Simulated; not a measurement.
# Simulated STM of Nb(100)-(2x1)-P, hollow site, part 2 of 3

Aim: Tersoff-Hamann images and vacuum spectra of Nb(100)-(2x1)-P, hollow site.

Plane-wave DFT, PBE-D3(BJ), built-in PAW (the session's first sound run).

So far, work function, upper face (eV): step 2 (relaxing the slab) 4.43.

**3. Band densities for the images**

This step: plane-wave DFT, PBE-D3(BJ), built-in PAW; Tersoff-Hamann images.

In the Tersoff-Hamann model the current follows the density of the states between the Fermi level and the bias, at the tip's place. That density is a faint tail, so the mesh is dense, empty bands are added and converged tightly, and narrow windows give the spectrum.

input.yaml

```yaml
crystal:
  lattice:
    - [6.6, 0.0, 0.0]
    - [0.0, 3.3, 0.0]
    - [0.0, 0.0, 25.0808321985]
  atoms:
    - { symbol: Nb, position: [0.0, 0.0, 0.3389042251] }
    - { symbol: Nb, position: [0.5, 0.0, 0.3389042251] }
    - { symbol: Nb, position: [0.25, 0.5, 0.4046915158] }
    - { symbol: Nb, position: [0.75, 0.5, 0.4046915158] }
    - { symbol: Nb, position: [-0.0012465113, 0.0, 0.4693652131] }
    - { symbol: Nb, position: [0.5012465113, 0.0, 0.4693652131] }
    - { symbol: Nb, position: [0.25, 0.5, 0.5328184949] }
    - { symbol: Nb, position: [0.75, 0.5, 0.5364837804] }
    - { symbol: Nb, position: [-0.0001819054, 0.0, 0.5989104252] }
    - { symbol: Nb, position: [0.5001819054, 0.0, 0.5989104252] }
    - { symbol: P, position: [0.25, 0.5, 0.6374032669] }
kpoints:
  mp_grid: { grid: [10, 18, 1] }
hamiltonian:
  xc: pbe
  dispersion: d3bj
scf:
  occupations: { method: fermi_dirac, width: 0.05 }
  convergence: { dr2_threshold: 1.0e-09 }
  n_extra_bands: 23
efield:
  axis: 3
  dipole_correction: true
  ramp_position: 0.97
  ramp_width: 0.06
output:
  band_densities:
    - { e_range: [-0.3, 0] }
    - { e_range: [-1.0, 0] }
    - { e_range: [-2.0, 0] }
    - { e_range: [0, 0.3] }
    - { e_range: [0, 1.0] }
    - { e_range: [0, 2.0] }
    - { e_range: [-2.0, -1.8] }
    - { e_range: [-1.8, -1.6] }
    - { e_range: [-1.6, -1.4] }
    - { e_range: [-1.4, -1.2] }
    - { e_range: [-1.2, -1.0] }
    - { e_range: [-1.0, -0.8] }
    - { e_range: [-0.8, -0.6] }
    - { e_range: [-0.6, -0.4] }
    - { e_range: [-0.4, -0.2] }
    - { e_range: [-0.2, 0.0] }
    - { e_range: [0.0, 0.2] }
    - { e_range: [0.2, 0.4] }
    - { e_range: [0.4, 0.6] }
    - { e_range: [0.6, 0.8] }
    - { e_range: [0.8, 1.0] }
    - { e_range: [1.0, 1.2] }
    - { e_range: [1.2, 1.4] }
    - { e_range: [1.4, 1.6] }
    - { e_range: [1.6, 1.8] }
    - { e_range: [1.8, 2.0] }
  band_residual_tolerance: 0.0001
  dos: { projected: true, e_range: [-5, 4] }
  write_potential: true
  write_density: true
  volumetric_format: npy
```

Run with:

```
$ dft run input.yaml --threads 4 --pin off --max-ram 6144MiB --backend cpu --events-out ev --progress --plain --runs-dir out
```

Numbers of over 12 decimals in the logs are rounded to 6 here.

The program printed:

```text
[...]
Crystal: 11 atoms, lattice volume = 546.261 Å³
Basis set: ecut = 420 eV, 10735 PW (Γ)
Bands: 91, of which v1, the nominal top of the filled ones, is band 68 counted from 1 (67 counted from 0)
Symmetry: 4 space group operations
[...]
k-points: 60 of 180
[...]
SCF iter   1: F=—  HF=-46280.946123 eV  |F-HF|=—  |Δ(HF+E_count)|=         —  Δρ=8.08e-3  dr2=6.45e0  ethr=1.77e-3  p=-0.102 e·Å  D=-3.38e-2 V/Å  ΔV_dip=0.85 eV  dr2_dipole=1.28e0  V_vac-E_F(+/−)=4.85/4.01 eV  ⟨swp⟩=8.9  Hψ=25416  notcnv=0  defer=213
[...]
SCF iter  11: F=-46280.778118 eV  HF=-46280.778118 eV  |F-HF|=3.49e-10  |Δ(HF+E_count)|=   9.69e-9  Δρ=2.95e-7  dr2=9.55e-10  ethr=1.00e-12  p=-0.085 e·Å  D=-2.82e-2 V/Å  ΔV_dip=0.71 eV  dr2_dipole=3.45e-11  V_vac-E_F(+/−)=4.45/3.74 eV  ⟨swp⟩=17.9  Hψ=27592  notcnv=0
SCF 1 converged in 11 iterations: F = -46280.778118 eV  dr2 = 9.55e-10
[...]
NSCF: frozen V_eff on 1 k-points
efield: sawtooth ramp at fractional position 0.9700 (kept from the solve that this one continues, or follows in the run), width 0.0600; the density the first Hamiltonian is built on has a dipole p = -0.085 e·Å; the dipole correction subtracts the counter field D = -2.82e-2 V/Å, which shifts the + side's vacuum level by +0.71 eV against the − side's; the planar-averaged density in the ramp window peaks in size at 6.2e-7 e/Å³
WARN: The output density's exchange-correlation potential varies sharply where the density is thin. Do not read a vacuum level from v_tot or v_xc, or from such a field of the output density. On a cell that repeats whose density bears no net charge and no dipole along the vacuum's axis use v_es (v_loc + v_h of the components); under efield.dipole_correction with no amplitude use v_es + v_field, which holds any externa [...]
SCF converged after 11 iterations
Free energy (F): -46280.778118 eV
[...]
Internal energy: -46280.673542 eV  (E = F + TS)
E sigma→0 (E₀):  -46280.725830 eV
Entropy (-TS):   -0.104576 eV (-9.507 meV/atom)
Fermi energy:    3.658724 eV
Dipole field:    D = -0.028233 V/Å  (p = -0.085232 e·Å, saw-weighted, corrected)
Work function:   Φ+ = 4.4492 eV   Φ− = 3.7411 eV
[...]
--- Band table (eV; the first three rows and the last of 60) ---
  k-point 0: bands = [... 64 lower, 3.7671, 3.8700, 3.8710, 3.9159, 3.9818, 4.0276, 4.0961, 4.1028, ... 19 higher]
  k-point 1: bands = [... 64 lower, 3.7615, 3.7979, 3.8136, 3.8890, 3.9153, 4.0311, 4.0861, 4.2061, ... 19 higher]
  k-point 2: bands = [... 64 lower, 3.5789, 3.6343, 3.7300, 3.8009, 4.0458, 4.0645, 4.1885, 4.2893, ... 19 higher]
  k-point 59: bands = [... 64 lower, 3.1145, 3.2003, 3.2733, 3.6470, 3.8349, 3.9047, 3.9529, 4.1890, ... 19 higher]
--- Band densities, each state counted as filled ---
  window                                       electrons  max residual (eV)  cut levels
  e_range: [-0.3, 0]                            3.666667             5.3e-6           0
  e_range: [-1, 0]                             13.877778             5.3e-6           0
  e_range: [-2, 0]                             29.500000             5.3e-6           0
  e_range: [0, 0.3]                             3.944444             2.5e-5           0
  e_range: [0, 1]                              11.588889             4.7e-5           0
  e_range: [0, 2]                              22.533333             4.7e-5           0
  e_range: [-2, -1.8]                           2.655556             2.4e-6           0
  e_range: [-1.8, -1.6]                         3.122222             2.5e-6           0
  e_range: [-1.6, -1.4]                         3.500000             2.5e-6           0
  e_range: [-1.4, -1.2]                         3.255556             2.6e-6           0
  e_range: [-1.2, -1]                           3.088889             2.5e-6           0
  e_range: [-1, -0.8]                           2.844444             2.3e-6           0
  e_range: [-0.8, -0.6]                         3.322222             2.5e-6           0
  e_range: [-0.6, -0.4]                         2.622222             2.7e-6           0
  e_range: [-0.4, -0.2]                         2.577778             2.4e-6           0
  e_range: [-0.2, 0]                            2.511111             5.3e-6           0
  e_range: [0, 0.2]                             2.777778             2.0e-5           0
  e_range: [0.2, 0.4]                           2.477778             2.7e-5           0
  e_range: [0.4, 0.6]                           2.911111             4.5e-5           0
  e_range: [0.6, 0.8]                           2.011111             4.7e-5           0
  e_range: [0.8, 1]                             1.411111             4.2e-5           0
  e_range: [1, 1.2]                             1.455556             3.3e-5           0
  e_range: [1.2, 1.4]                           1.733333             3.5e-5           0
  e_range: [1.4, 1.6]                           2.833333             3.7e-5           0
  e_range: [1.6, 1.8]                           2.388889             3.8e-5           0
  e_range: [1.8, 2]                             2.533333             4.4e-5           0
```

Run time: 4 min. Hardware: 4 threads of Arm Neoverse N1, shared host; peak memory 3.4 GiB.

Numbers from this step:

```yaml
energy_at_zero_smearing: -46280.7258 eV
work_function_upper_face: 4.449 eV
work_function_lower_face: 3.741 eV
dipole_along_the_normal: -0.08523 e·Å
decay_constant_at_minus_0p3_v: 1.219 Å⁻¹
decay_constant_at_minus_1_v: 1.218 Å⁻¹
decay_constant_at_minus_2_v: 1.251 Å⁻¹
decay_constant_at_plus_0p3_v: 1.132 Å⁻¹
decay_constant_at_plus_1_v: 1.061 Å⁻¹
decay_constant_at_plus_2_v: 1.028 Å⁻¹
step_between_the_vacuum_levels: 0.7081 eV
```

Tip height over the top atom over a1 and a2. Constant current at the density 1.473e-04 e/Å^3, sample bias +1 V.

Values in Å, 12 rows by 16 columns, each cell a mean:
```
2.97 2.95 2.92 2.89 2.89 2.90 2.93 2.96 2.98 3.00 3.01 3.01 3.01 3.01 3.00 2.99
2.98 2.97 2.95 2.94 2.94 2.95 2.96 2.97 2.98 2.99 3.00 3.00 3.00 3.00 2.99 2.99
2.99 3.00 3.00 3.01 3.01 3.01 3.00 2.99 2.99 2.99 2.99 2.99 2.99 2.99 2.99 2.99
3.00 3.02 3.05 3.06 3.07 3.06 3.04 3.01 3.00 2.98 2.98 2.97 2.97 2.97 2.98 2.99
3.01 3.04 3.08 3.10 3.11 3.09 3.06 3.03 3.00 2.98 2.96 2.96 2.96 2.96 2.98 2.99
3.02 3.05 3.09 3.12 3.12 3.11 3.08 3.03 3.00 2.97 2.96 2.95 2.95 2.96 2.97 2.99
3.02 3.05 3.09 3.11 3.12 3.10 3.07 3.03 3.00 2.98 2.96 2.95 2.95 2.96 2.97 2.99
3.01 3.03 3.06 3.09 3.09 3.08 3.05 3.02 3.00 2.98 2.97 2.96 2.96 2.97 2.98 2.99
3.00 3.01 3.03 3.04 3.04 3.03 3.02 3.00 2.99 2.98 2.98 2.98 2.98 2.98 2.98 2.99
2.99 2.98 2.98 2.98 2.98 2.98 2.98 2.98 2.99 2.99 2.99 2.99 2.99 2.99 2.99 2.99
2.97 2.96 2.93 2.92 2.91 2.92 2.94 2.97 2.98 3.00 3.00 3.01 3.01 3.00 3.00 2.99
2.97 2.94 2.91 2.88 2.87 2.89 2.92 2.96 2.98 3.00 3.01 3.01 3.01 3.01 3.00 2.99
```
Columns: a1 from 0 to 0.978; rows upwards: a2 from 0 to 0.958.

Tip height over the top atom over a1 and a2. Constant current at the density 7.592e-05 e/Å^3, sample bias -1 V.

Ten even steps from '0' (2.82 Å) to '9' (3.15 Å):
```
44421001234444332233444
54432111344544332223444
55443222345554332223445
55544334455554332223445
56655555566554332223445
66666666666654332223455
67777777777654432223456
67788888887665432223456
67889999887765432223456
78899999988765432223456
78899999998765432223456
78999999998765432223456
78899999998765432223456
78899999988765432223456
67889999887765432223456
67788888887665432223456
67777777777654432223456
66666666666654332223455
56655555566554332223445
55544334455554332223445
55443222345554332223445
54432111344544332223444
44421001234444332233444
44321000234444332233444
```
Columns: a1 from 0 to 0.978; rows upwards: a2 from 0 to 0.958.

Tip height over the top atom over a1 and a2. Constant current at the density 1.239e-04 e/Å^3, sample bias -2 V.

Values in Å, 12 rows by 16 columns, each cell a mean:
```
2.93 2.94 2.93 2.92 2.91 2.93 2.94 2.94 2.93 2.91 2.89 2.88 2.88 2.89 2.90 2.92
2.96 2.98 2.98 2.98 2.98 2.98 2.98 2.97 2.95 2.92 2.90 2.89 2.88 2.89 2.91 2.94
2.99 3.03 3.05 3.06 3.06 3.06 3.04 3.01 2.97 2.93 2.90 2.89 2.89 2.90 2.93 2.96
3.03 3.07 3.11 3.12 3.13 3.12 3.09 3.05 3.00 2.95 2.91 2.89 2.89 2.91 2.94 2.99
3.05 3.10 3.15 3.17 3.17 3.16 3.13 3.08 3.02 2.96 2.92 2.90 2.89 2.91 2.96 3.01
3.06 3.12 3.16 3.19 3.19 3.18 3.14 3.09 3.03 2.97 2.92 2.90 2.89 2.92 2.96 3.01
3.06 3.11 3.16 3.18 3.19 3.17 3.14 3.08 3.03 2.96 2.92 2.90 2.89 2.91 2.96 3.01
3.04 3.09 3.13 3.15 3.15 3.14 3.11 3.06 3.01 2.95 2.92 2.89 2.89 2.91 2.95 3.00
3.01 3.05 3.08 3.09 3.10 3.09 3.07 3.03 2.99 2.94 2.91 2.89 2.89 2.90 2.94 2.98
2.98 3.00 3.02 3.02 3.02 3.02 3.01 2.99 2.96 2.92 2.90 2.89 2.89 2.90 2.92 2.95
2.94 2.96 2.95 2.95 2.94 2.95 2.96 2.95 2.93 2.91 2.89 2.88 2.88 2.89 2.91 2.93
2.93 2.93 2.92 2.90 2.90 2.91 2.93 2.93 2.92 2.90 2.89 2.88 2.88 2.89 2.90 2.92
```
Columns: a1 from 0 to 0.978; rows upwards: a2 from 0 to 0.958.

Tip height over the top atom over a1 and a2. Constant current at the density 2.907e-06 e/Å^3, sample bias -2 V.

Values in Å, 12 rows by 16 columns, each cell a mean:
```
4.48 4.48 4.46 4.45 4.45 4.45 4.47 4.48 4.49 4.49 4.48 4.48 4.48 4.48 4.48 4.49
4.49 4.49 4.48 4.47 4.47 4.47 4.48 4.49 4.49 4.49 4.48 4.48 4.48 4.48 4.49 4.49
4.51 4.51 4.50 4.50 4.49 4.50 4.50 4.51 4.50 4.50 4.49 4.48 4.48 4.48 4.49 4.50
4.52 4.52 4.52 4.52 4.52 4.52 4.52 4.52 4.51 4.50 4.49 4.48 4.48 4.49 4.50 4.51
4.53 4.54 4.54 4.54 4.54 4.54 4.54 4.53 4.52 4.51 4.49 4.48 4.48 4.49 4.50 4.52
4.53 4.54 4.55 4.55 4.55 4.55 4.55 4.54 4.53 4.51 4.49 4.48 4.48 4.49 4.51 4.52
4.53 4.54 4.55 4.55 4.55 4.55 4.54 4.54 4.53 4.51 4.49 4.48 4.48 4.49 4.51 4.52
4.52 4.53 4.53 4.53 4.53 4.53 4.53 4.53 4.52 4.50 4.49 4.48 4.48 4.49 4.50 4.52
4.51 4.52 4.51 4.51 4.51 4.51 4.51 4.51 4.51 4.50 4.49 4.48 4.48 4.49 4.50 4.51
4.50 4.50 4.49 4.48 4.48 4.49 4.49 4.50 4.50 4.49 4.48 4.48 4.48 4.48 4.49 4.50
4.49 4.48 4.47 4.46 4.46 4.46 4.47 4.49 4.49 4.49 4.48 4.48 4.48 4.48 4.49 4.49
4.48 4.47 4.46 4.45 4.44 4.45 4.46 4.48 4.49 4.48 4.48 4.48 4.48 4.48 4.48 4.49
```
Columns: a1 from 0 to 0.978; rows upwards: a2 from 0 to 0.958.

Density over a1 and a2. Constant height 4.5 Å over the top atom, sample bias -0.3 V.

Values in units of 1e-7 e/Å³, 12 rows by 16 columns, each cell a mean:
```
4.3 4.3 4.1 4.0 4.0 4.0 4.2 4.3 4.2 4.0 3.8 3.6 3.6 3.8 4.0 4.2
4.3 4.4 4.3 4.2 4.2 4.2 4.3 4.4 4.3 4.0 3.8 3.6 3.6 3.7 4.0 4.2
4.4 4.5 4.6 4.5 4.5 4.5 4.6 4.5 4.3 4.0 3.7 3.5 3.5 3.7 4.0 4.2
4.5 4.7 4.8 4.9 4.9 4.9 4.8 4.6 4.4 4.0 3.7 3.4 3.4 3.6 3.9 4.3
4.6 4.9 5.1 5.2 5.2 5.1 5.0 4.7 4.4 4.0 3.6 3.4 3.3 3.5 3.9 4.3
4.6 4.9 5.2 5.3 5.3 5.2 5.1 4.8 4.4 3.9 3.6 3.3 3.3 3.5 3.9 4.3
4.6 4.9 5.1 5.2 5.3 5.2 5.1 4.8 4.4 3.9 3.6 3.3 3.3 3.5 3.9 4.3
4.6 4.8 5.0 5.0 5.0 5.0 4.9 4.7 4.4 4.0 3.6 3.4 3.4 3.6 3.9 4.3
4.5 4.6 4.7 4.7 4.7 4.7 4.7 4.6 4.3 4.0 3.7 3.5 3.5 3.6 4.0 4.3
4.4 4.5 4.4 4.4 4.3 4.4 4.4 4.4 4.3 4.0 3.7 3.6 3.5 3.7 4.0 4.2
4.3 4.3 4.2 4.1 4.0 4.1 4.3 4.3 4.2 4.0 3.8 3.6 3.6 3.7 4.0 4.2
4.3 4.2 4.1 3.9 3.9 4.0 4.2 4.3 4.2 4.0 3.8 3.7 3.6 3.8 4.0 4.2
```
Columns: a1 from 0 to 0.978; rows upwards: a2 from 0 to 0.958.

Local density of states 4 A over the top atom against energy, zero at the Fermi level; values in e/(Å³ eV):

| energy (eV) | mean over the cell | over P (atom 11) | over Nb (atom 9) |
| --- | --- | --- | --- |
| -1.90 | 2.5e-6 | 5.9e-6 | 1.6e-6 |
| -1.70 | 3.0e-6 | 5.5e-6 | 2.1e-6 |
| -1.50 | 2.7e-6 | 4.2e-6 | 2.2e-6 |
| -1.30 | 3.0e-6 | 4.7e-6 | 2.5e-6 |
| -1.10 | 6.1e-6 | 7.3e-6 | 5.6e-6 |
| -0.90 | 6.5e-6 | 8.0e-6 | 6.1e-6 |
| -0.70 | 7.1e-6 | 8.5e-6 | 7.1e-6 |
| -0.50 | 9.3e-6 | 7.3e-6 | 9.5e-6 |
| -0.30 | 5.0e-6 | 6.1e-6 | 5.1e-6 |
| -0.10 | 5.5e-6 | 7.6e-6 | 5.5e-6 |
| 0.10 | 4.5e-6 | 5.5e-6 | 4.5e-6 |
| 0.30 | 1.0e-5 | 1.2e-5 | 1.0e-5 |
| 0.50 | 3.2e-5 | 2.1e-5 | 3.3e-5 |
| 0.70 | 3.2e-5 | 3.2e-5 | 3.2e-5 |
| 0.90 | 1.1e-5 | 2.4e-5 | 8.9e-6 |
| 1.10 | 1.7e-5 | 2.2e-5 | 1.7e-5 |
| 1.30 | 3.5e-5 | 2.5e-5 | 3.9e-5 |
| 1.50 | 7.7e-5 | 7.5e-5 | 8.7e-5 |
| 1.70 | 5.2e-5 | 5.6e-5 | 5.8e-5 |
| 1.90 | 5.8e-5 | 4.7e-5 | 7.2e-5 |

States from -2 to 0 eV. The planar mean of the window's density by height over the top atom:

| height over the top atom (Å) | planar mean of the window's density (e/Å³) |
| --- | --- |
| 1.50 | 0.00522 |
| 1.75 | 0.00281 |
| 2.00 | 0.00151 |
| 2.25 | 8.1e-4 |
| 2.50 | 4.3e-4 |
| 2.75 | 2.3e-4 |
| 3.00 | 1.2e-4 |
| 3.25 | 6.6e-5 |
| 3.50 | 3.5e-5 |
| 3.75 | 1.9e-5 |
| 4.00 | 1.0e-5 |
| 4.25 | 5.4e-6 |
| 4.50 | 2.9e-6 |
| 4.75 | 1.6e-6 |
| 5.00 | 8.4e-7 |
| 5.25 | 4.5e-7 |
| 5.50 | 2.4e-7 |
| 5.75 | 1.3e-7 |
| 6.00 | 7.0e-8 |
| 6.25 | 3.8e-8 |
| 6.50 | 2.1e-8 |
| 6.75 | 1.1e-8 |
| 7.00 | 6.2e-9 |
| 7.25 | 3.5e-9 |

Projected DOS per atom over height of the atomic layer and energy from the Fermi level. Layers: Nb2 Nb2 Nb2 Nb2 Nb2 P from below.

Ten even steps from '0' (0.04 states/eV) to '9' (2.99 states/eV), each cell a mean:
```
244531
254530
332230
522241
523151
311030
611141
931230
632340
534340
535441
545441
555641
443441
343322
443211
344322
133336
011124
000013
000012
000002
```
Columns: height of the atomic layer (Å) from 8.5 to 16.0 (not evenly spaced); rows upwards: energy from the Fermi level (eV) from -4.97 to 3.08.

Band density in the ca plane at fractional y = 0.500, with atoms of Nb and P within 0.2 Å of it.

Ten steps, logarithmic in the rise over the least value, from '0' (0.000 Å⁻³) to '9' (0.060 Å⁻³), each cell a mean:
```
55555555566666666556666543210000000000000000
45556665666666776677766543210000000000000000
44556788887666788887766532110000000000000000
44455799986666699996665432100000000000000000
44455699986665689985655432100000000000000000
44556798987666799997665432100000000000000000
45556776777666777777766542110000000000000000
55555655566666766566666543210000000000000000
55555544566666666556665543210000000000000000
55555544566666666665555444321000000000000000
55566665677666776676544555421000000000000000
45566788887666898886555566532100000000000000
44555799986556799986565456642100000000000000
44455699985555799985565356642100000000000000
44556799887666899986555566542100000000000000
55566776777666787776544565431000000000000000
55566554666666666666544554321000000000000000
55555544566666666655555543211000000000000000
```
Columns run along c (16.0 Å, from fractional 0.30 to 0.94 of the cell), rows up along a (6.6 Å). Atoms in or near the plane, at fractional coordinates: Nb at (0.40, 0.25), Nb at (0.40, 0.75), Nb at (0.53, 0.25), Nb at (0.54, 0.75), P at (0.64, 0.25).

Band density in the ca plane at fractional y = 0.500, with atoms of Nb and P within 0.2 Å of it.

Ten steps, logarithmic in the rise over the least value, from '0' (0.00 Å⁻³) to '9' (0.23 Å⁻³), each cell a mean:
```
55566655666666666667765543211000000000000000
45566665676666776677766543210000000000000000
45556788877666788887766543210000000000000000
45556799986655799997665543210000000000000000
45556799986655699986665543210000000000000000
45556799887666799997766543210000000000000000
45566676677666777787766543210000000000000000
55566655666666676677766543210000000000000000
55566655666666666666665543221000000000000000
55666655666666666666654554321000000000000000
55666665677666776676544565431000000000000000
55566788887667788886555676532100000000000000
45556799986666799985555467642100000000000000
45555699986666789985555356642100000000000000
45566799886666799986555566542100000000000000
55666676777666777776545666532100000000000000
55666655666666666666554555421000000000000000
55566655666666666666655444321000000000000000
```
Columns run along c (16.0 Å, from fractional 0.30 to 0.94 of the cell), rows up along a (6.6 Å). Atoms in or near the plane, at fractional coordinates: Nb at (0.40, 0.25), Nb at (0.40, 0.75), Nb at (0.53, 0.25), Nb at (0.54, 0.75), P at (0.64, 0.25).

Band density in the ca plane at fractional y = 0.500, with atoms of Nb and P within 0.2 Å of it.

Ten steps, logarithmic in the rise over the least value, from '0' (0.00 Å⁻³) to '9' (0.44 Å⁻³), each cell a mean:
```
45566666666666666677766543210000000000000000
45566776677666777777766543210000000000000000
45566788887666899998766543210000000000000000
45566799987666899997766543210000000000000000
45566799987656799997766543210000000000000000
45566799997666899998766543210000000000000000
45566777777666787787776543210000000000000000
45566766666666776677766543210000000000000000
45566666666666666677665543211000000000000000
45566666666666766676655554321000000000000000
45666776677667776776555565431000000000000000
45566788887767888886555676532100000000000000
45566799987666799986565467642100000000000000
45566799987666799985565357642100000000000000
45566799987667899986555667542100000000000000
45566777777667787776555666532000000000000000
45566666666667766676655555421000000000000000
45566666666666666667655544321000000000000000
```
Columns run along c (16.0 Å, from fractional 0.30 to 0.94 of the cell), rows up along a (6.6 Å). Atoms in or near the plane, at fractional coordinates: Nb at (0.40, 0.25), Nb at (0.40, 0.75), Nb at (0.53, 0.25), Nb at (0.54, 0.75), P at (0.64, 0.25).

By hand: a state at energy E under a flat barrier decays with κ = 0.512 √(barrier in eV) Å⁻¹. For the window at +0.3 V the mean barrier is 4.45 − (+0.15) = 4.30 eV, so κ = 1.06 Å⁻¹ for states at the zone centre; the fit gives 1.13 Å⁻¹. It is larger, as for states with momentum along the surface, which decay faster.

Over the biases and setpoints the corrugation runs from 0.082 to 0.51 Å.

(Part 2 of 3 ends here.)

[Logs are printed without paths, hosts, clocks, repeated set-up lines and the standing remarks that a program may print on its own settings, such as how far it seeks lower states.]

[Hosts, paths, dates, database ids (printed as entryN), source tags and the programs' standing remarks are cut or masked in the printed files.]
